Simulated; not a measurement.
Computed results, one entry a study.

**AlAs wire along [111], 26 atoms a period, H-terminated: bands along the axis**

The cell holds 56 atoms: 13 Al, 13 As and 30 H. Its edges and angles: a = 17.467 Å, b = 16.759 Å, c = 9.870 Å, α = 90.0°, β = 90.0°, γ = 90.0°. Vacuum lies along a and b. The structure's axis is c.

```yaml
method: DFT PBE, plane waves, PAW; relaxation of a wire's period; PAW set soft_1 (and 1 further level or step)
program: unnamed code
settings_of_one_run: cutoff 420 eV, 1×1×9 k-mesh, Fermi-Dirac occupations, smearing width 0.05 eV, PAW set soft 1
cost: 2 runs, 45 min in all on 4 threads of Arm Neoverse V1, shared host (the runs of this entry)
notes: Values taken over the cell’s volume include its vacuum.
cell_length_pbe: 9.870 Å
gap_pbe: 3.14 eV
```

Under PBE the cell's length is 9.87 Å, and a gap of 3.14 eV makes it a semiconductor. Plain hydrogen on a compound's surface is a simple closure: it may leave surface states, and facets that end in unlike atoms put a field across the wire, both of which shrink the gap.

[Logs are printed without paths, hosts, clocks, repeated set-up lines and the standing remarks that a program may print on its own settings, such as how far it seeks lower states.]

[Hosts, paths, dates, database ids (printed as entryN), source tags and the programs' standing remarks are cut or masked in the printed files.]
